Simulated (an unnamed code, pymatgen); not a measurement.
# Ni2Bi: calculated diffraction lines

Space group P-3m1 (no. 164), a = 4.0108 Å, c = 3.5992 Å.

| site | atom | x | y | z |
| --- | --- | --- | --- | --- |
| 1a | Bi | 0 | 0 | 0 |
| 2d | Ni | 2/3 | 1/3 | 0.4154 |

The structure is made up (other elements in a known structure type) and was relaxed with DFT (PBE) in that symmetry; it need not be stable.

Give the powder pattern for neutrons of λ = 1.594 Å, 2θ from 0° to 95° (all lines; no thermal factor).

| 2θ (°) | d (Å) | I | hkl |
| --- | --- | --- | --- |
| 25.587 | 3.5992 | 7.4 | 001 |
| 26.530 | 3.4735 | 0.8 | 100 |
| 37.190 | 2.4994 | 100.0 | 101 |
| 46.835 | 2.0054 | 73.3 | 110 |
| 52.574 | 1.7996 | 8.2 | 002 |
| 54.124 | 1.7518 | 11.6 | 111 |
| 54.633 | 1.7367 | 0.2 | 200 |
| 59.839 | 1.5979 | 29.7 | 012 |
| 61.266 | 1.5642 | 43.1 | 021 |
| 73.032 | 1.3394 | 30.3 | 112 |
| 74.757 | 1.3128 | 0.3 | 210 |
| 79.249 | 1.2497 | 20.4 | 202 |
| 80.512 | 1.2334 | 60.5 | 211 |
| 83.258 | 1.1997 | 1.0 | 003 |
| 87.001 | 1.1578 | 30.9 | 300 |
| 89.307 | 1.1340 | 27.6 | 103 |
| 92.622 | 1.1022 | 5.9 | 301 |

The strongest lines are 101 at 37.19°, 110 at 46.84° and 211 at 80.51°. These are simulated lines (pymatgen; kinematic powder neutron diffraction, constant wavelength, bound coherent scattering lengths of natural elements, Lorentz factor 1/(sin² θ cos θ), nuclear scattering alone). In this Laue class inequivalent planes fall at the same angle; a line is named by one strong member, which may differ between radiations.

Wall times of the underlying runs (Ni2Bi), all on 4 threads of Arm Neoverse V2, shared host:

| program | run | level | atoms | k-mesh | cutoff | wall time |
| --- | --- | --- | --- | --- | --- | --- |
| pymatgen | neutron powder pattern | – | – | – | – | 1.1 s |
| unnamed code | cell relaxation | PBE, spin-polarised | 3 | 7×7×9 | 420 eV | 49 s |

[A formula made up here can match a known compound.]
